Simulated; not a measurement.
# MgSe/KF: a barrier between doped leads, part 2 of 2

How does the resistance of MgSe/KF depend on the carrier density? The lead is MgSe rock salt(001) and the layer set into it KF rock salt(001), on a common net of side 3.833 Å (-1.6 % and +0.0 % against typed lattice constants near PBE's). Layer spacings come from each crystal relaxed along the normal on that net, and the joins take the mean spacing. The first steps treat the bulk crystals alone. r2SCAN has lattice constants of its own, so the true strain differs.

r2SCAN DFT, plane waves, PAW files (the session's first sound run).

So far, channels of the lower lead: step 6 (conductance between doped leads, carrier density 2e20 …) 0.0538.

### 7. Conductance between doped leads, carrier density 1e20 electrons a cm³ (continued)

One spin. The open channels, zone mean by energy, zero at the Fermi level of the second SCF:

| energy (eV) | open channels, zone mean |
| --- | --- |
| -0.259 | 0 |
| -0.233 | 0 |
| -0.207 | 0 |
| -0.181 | 0 |
| -0.155 | 0 |
| -0.129 | 0 |
| -0.103 | 0.00347 |
| -0.078 | 0.00347 |
| -0.052 | 0.0174 |
| -0.026 | 0.0260 |
| 0.000 | 0.0260 |
| 0.026 | 0.0330 |
| 0.052 | 0.0399 |
| 0.078 | 0.0399 |
| 0.103 | 0.0747 |
| 0.129 | 0.0747 |
| 0.155 | 0.0747 |
| 0.181 | 0.0816 |
| 0.207 | 0.0955 |
| 0.233 | 0.102 |
| 0.259 | 0.102 |

Transmission over k1 and k2. At 0.0000 eV from the Fermi level.

Ten even steps from '0' (0.00 × 1e-3) to '9' (3.77 × 1e-3):
```
490000000000000000000009
000000000000000000000000
000000000000000000000000
000000000000000000000000
000000000000000000000000
000000000000000000000000
000000000000000000000000
000000000000000000000000
000000000000000000000000
000000000000000000000000
000000000000000000000000
000000000000000000000000
000000000000000000000000
000000000000000000000000
000000000000000000000000
000000000000000000000000
000000000000000000000000
000000000000000000000000
000000000000000000000000
000000000000000000000000
000000000000000000000000
000000000000000000000000
490000000000000000000009
340000000000000000000004
```
Columns: k1 (b1) from -0.5 to 0.458; rows upwards: k2 (b2) from -0.5 to 0.458.

Open channels of the lower lead over k1 and k2. At 0.0000 eV from the Fermi level.

Ten even steps from '0' (0.00) to '9' (2.00):
```
950000000000000000000005
000000000000000000000000
000000000000000000000000
000000000000000000000000
000000000000000000000000
000000000000000000000000
000000000000000000000000
000000000000000000000000
000000000000000000000000
000000000000000000000000
000000000000000000000000
000000000000500000000000
000000000000000000000000
000000000000000000000000
000000000000000000000000
000000000000000000000000
000000000000000000000000
000000000000000000000000
000000000000000000000000
000000000000000000000000
000000000000000000000000
000000000000000000000000
950000000000000000000005
990000000000000000000009
```
Columns: k1 (b1) from -0.5 to 0.458; rows upwards: k2 (b2) from -0.5 to 0.458.

G = 2.8e10 S/m² (1/G = 36.1 Ω µm²), 0.081 times the step before of this kind. The largest error estimate is 117 %, from the mesh across the current. In the worse lead the potential repeats within 8.4 meV, which the program lets pass, though it still puts 43 % of error on the junction's conductance through them.

### 8. Conductance between doped leads, carrier density 1e21 electrons a cm³

The input, input.yaml:

```yaml
crystal:
  lattice:
    - [3.833, 0.0, 0.0]
    - [0.0, 3.833, 0.0]
    - [0.0, 0.0, 32.6789949765]
  atoms:
    - { symbol: Se, position: [0.0, 0.0, 0.0] }
    - { symbol: Mg, position: [0.5, 0.5, 0.0] }
    - { symbol: Se, position: [0.5, 0.5, 0.0841784738] }
    - { symbol: Mg, position: [0.0, 0.0, 0.0841784738] }
    - { symbol: Se, position: [0.0, 0.0, 0.1683569476] }
    - { symbol: Mg, position: [0.5, 0.5, 0.1683569476] }
    - { symbol: Se, position: [0.5, 0.5, 0.2525354214] }
    - { symbol: Mg, position: [0.0, 0.0, 0.2525354214] }
    - { symbol: Se, position: [0.0, 0.0, 0.3367138952] }
    - { symbol: Mg, position: [0.5, 0.5, 0.3367138952] }
    - { symbol: Se, position: [0.5, 0.5, 0.420892369] }
    - { symbol: Mg, position: [0.0, 0.0, 0.420892369] }
    - { symbol: Se, position: [0.0, 0.0, 0.5050708429] }
    - { symbol: Mg, position: [0.5, 0.5, 0.5050708429] }
    - { symbol: Se, position: [0.5, 0.5, 0.5892493167] }
    - { symbol: Mg, position: [0.0, 0.0, 0.5892493167] }
    - { symbol: Se, position: [0.0, 0.0, 0.6734277905] }
    - { symbol: Mg, position: [0.5, 0.5, 0.6734277905] }
    - { symbol: F, position: [0.5, 0.5, 0.7559159833] }
    - { symbol: K, position: [0.0, 0.0, 0.7559159833] }
    - { symbol: F, position: [0.0, 0.0, 0.8367138952] }
    - { symbol: K, position: [0.5, 0.5, 0.8367138952] }
    - { symbol: F, position: [0.5, 0.5, 0.9175118071] }
    - { symbol: K, position: [0.0, 0.0, 0.9175118071] }
total_charge: -0.48012
kpoints:
  mp_grid: { grid: [12, 12, 3] }
scf:
  occupations: { method: fermi_dirac, width: 0.02585 }
  max_iter: 120
hamiltonian:
  xc: r2scan
output:
  eigenvalues: true
  transmission: { leads: [[8, 10]], kmesh: [24, 24] }
  write_potential: true
  write_density: true
  volumetric_format: npy
```

Started as:

```
$ dft run input.yaml --threads 4 --pin off --max-ram 16384MiB --backend cpu --events-out ev --progress --plain --runs-dir out
```

The job ended after 18 min (4 threads of Arm Neoverse V2, shared host; peak memory 14 GiB; 68 min of CPU time).

One spin. Table of transmission, zone mean by energy, zero at the Fermi level of the second SCF:

| energy (eV) | transmission, zone mean |
| --- | --- |
| -0.259 | 5.1e-4 |
| -0.233 | 2.2e-4 |
| -0.207 | 1.7e-4 |
| -0.181 | 1.8e-4 |
| -0.155 | 2.4e-4 |
| -0.129 | 4.0e-4 |
| -0.103 | 6.2e-4 |
| -0.078 | 9.1e-4 |
| -0.052 | 0.00219 |
| -0.026 | 0.00235 |
| 0.000 | 0.00314 |
| 0.026 | 0.00424 |
| 0.052 | 0.00560 |
| 0.078 | 0.00712 |
| 0.103 | 0.0102 |
| 0.129 | 0.0107 |
| 0.155 | 0.0121 |
| 0.181 | 0.0138 |
| 0.207 | 0.0157 |
| 0.233 | 0.0185 |
| 0.259 | 0.0205 |

G = 1.9e12 S/m² (1/G = 0.524 Ω µm²), 69 times the step before of this kind. The largest error estimate is 60 %, from the leads' potential steps. In the worse lead the potential repeats within 22 meV, which the program lets pass, though it still puts 60 % of error on the junction's conductance through them.

### 9. The runs side by side

This step: Conductance of a barrier between doped leads against the carrier density.

No new run: the results side by side.

Ladder, by row:

| level | run | conductance_crystal_0 | G (S/m²) | resistance beyond half of each lead's own (Ω µm²) | lead_level | core seconds |
| --- | --- | --- | --- | --- | --- | --- |
| 2e20 | converged | 2.95e13 | 3.42e11 | 2.892 | 0 | 4660 |
| 1e20 | converged | 1.53e13 | 2.77e10 | 36.06 | 0 | 4530 |
| 1e21 | converged | 8.97e13 | 1.91e12 | 0.513 | 0 | 4089 |

### 10. Results

```yaml
conductance_2e20_electrons_a_cm3: 3.4e11 S/m²
conductance_1e20_electrons_a_cm3: 2.8e10 S/m²
conductance_1e21_electrons_a_cm3: 1.9e12 S/m²
```

In words: From 1e20 electrons a cm³ to 1e21 electrons a cm³ the conductance goes from 2.8e10 S/m² to 1.9e12 S/m², as the density to the power ln(68.9) / ln(10) = 1.84. The lead's own ballistic conductance grows with the power 0.77, on the same typed meshes. Against the lead's own ballistic conductance the layer passes 0.18 % at the lowest density and 2.1 % at the highest. The program's largest error estimate on these conductances is 194 %, from the leads' potential steps, in the run that gave 3.4e11 S/m², so that value may be off by a large factor, and what is derived from it shares the doubt. The densities are means over the cell: the compensating background is uniform, while the carriers settle where the band edge favours them, so the layer is left charged and its barrier shifts with the density. The mesh is typed, not refined.

[Logs are printed without paths, hosts, clocks, repeated set-up lines and the standing remarks that a program may print on its own settings, such as how far it seeks lower states.]

[Hosts, paths, dates, database ids (printed as entryN), source tags and the programs' standing remarks are cut or masked in the printed files.]
